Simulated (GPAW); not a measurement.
# Calculated records

```
! title: Geometry or basis: what sets the conductance of a Ru chain with two Si atoms in line
! method: GPAW LCAO, PAW setups; Landauer transmission from Green's functions with principal layers (ASE), zero bias (and 2 further levels or steps)
! program: GPAW 26.7.0
! settings of one run: DZP basis, PBE, grid spacing 0.2 Å, smearing width 0.1 eV, energies (-2, 2, 0.025) eV, broadening 0.0001 eV, 1×1×2 SCF mesh, 10 k-points along the leads, period 11.25 Å, temperature 300 K, bias (0.1, 0.2, 0.5, 1, 1.5, 2) V
! cost: 7 runs, 38 min in all on 1 thread of Arm Neoverse V2, shared host (the runs of this entry)
! notes: The leads kept an estimated spacing and the cell its length, so the junction may be under some tension or compression. The geometry comes from the orbital basis, which tends to overbind, and kept the symmetry of the start, so a structure of lower symmetry may lie lower. The run had no spin polarisation, so a magnetic state, which chains and small molecules with open shells often have, wasn’t tested. The currents use the zero-bias T(E) throughout, which holds only while the bias is small against the distance to the nearest feature.
! conductance: 2.50 G₀
! transmission at the Fermi level, mean of the spins: 2.51
! thermopower: about 0 (under 1.5 μV/K)
CELL_PARAMETERS angstrom
9.00000 0.00000 0.00000
0.00000 9.00000 0.00000
0.00000 0.00000 40.34600
ATOMIC_POSITIONS crystal
Ru 0.50000 0.50000 0.02788
Ru 0.50000 0.50000 0.08365
Ru 0.50000 0.50000 0.13942
Ru 0.50000 0.50000 0.19519
Ru 0.50000 0.50000 0.25095
Ru 0.50000 0.50000 0.30672
Ru 0.50000 0.50000 0.36249
Ru 0.50000 0.50000 0.41637
Si 0.50000 0.50000 0.47285
Si 0.50000 0.50000 0.52715
Ru 0.50000 0.50000 0.58363
Ru 0.50000 0.50000 0.63751
Ru 0.50000 0.50000 0.69328
Ru 0.50000 0.50000 0.74905
Ru 0.50000 0.50000 0.80481
Ru 0.50000 0.50000 0.86058
Ru 0.50000 0.50000 0.91635
Ru 0.50000 0.50000 0.97212
```

[Logs are printed without paths, hosts, clocks, repeated set-up lines and the standing remarks that a program may print on its own settings, such as how far it seeks lower states.]

[Hosts, paths, dates, database ids (printed as entryN), source tags and the programs' standing remarks are cut or masked in the printed files.]
